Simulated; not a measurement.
Computed results, one entry a study.

```
Lattice dynamics of K2AlInO4 (built on the sites of a database entry of KAlO2)
1.0
     0.00000    4.30439    4.30439
     4.30439    0.00000    4.30439
     4.30439    4.30439    0.00000
K Al In O
2 1 1 4
Direct
  0.00000 0.00000 0.00000
  0.25000 0.25000 0.25000
  0.75000 0.75000 0.75000
  0.50000 0.50000 0.50000
  0.63365 0.63365 0.63365
  0.09904 0.63365 0.63365
  0.63365 0.63365 0.09904
  0.63365 0.09904 0.63365
# method: DFT PBEsol, scalar-relativistic, plane waves, PseudoDojo norm-conserving pseudopotentials
# program: unnamed code
# settings of one run: cutoff 1142.88 eV, 6×6×6 k-mesh, fixed occupations
# cost: 4 runs, 4.6 min in all on 8 threads of Arm Neoverse V2, shared host (the runs of this entry)
# notes: The structure was built from a prototype and need not be the compound’s stable phase. The starting cell was built on a prototype and not taken from a measurement, so the phase need not exist. With the macroscopic field of the longitudinal modes the top of the zone-centre spectrum lies at 928 cm⁻¹, against 906 cm⁻¹ without it. These are harmonic frequencies at zero temperature: anharmonic shifts, linewidths and thermal expansion are left out.
# space group after relaxation (within 0.01 Å): F-43m
# volume per atom: 19.9 Å³
# gap on the k-mesh: 1.90 eV
# highest optical mode at the zone centre (no LO-TO term): 906 cm⁻¹
# top of the zone-centre spectrum with the field: 928 cm⁻¹
# lowest optical zone-centre mode: -197 cm⁻¹
# mean high-frequency dielectric constant: 2.86
# largest Born charge (third of the trace): 2.58 e
# imaginary modes at Γ (the only wavevector solved): yes
```

[Logs are printed without paths, hosts, clocks, repeated set-up lines and the standing remarks that a program may print on its own settings, such as how far it seeks lower states.]

[Hosts, paths, dates, database ids (printed as entryN), source tags and the programs' standing remarks are cut or masked in the printed files.]
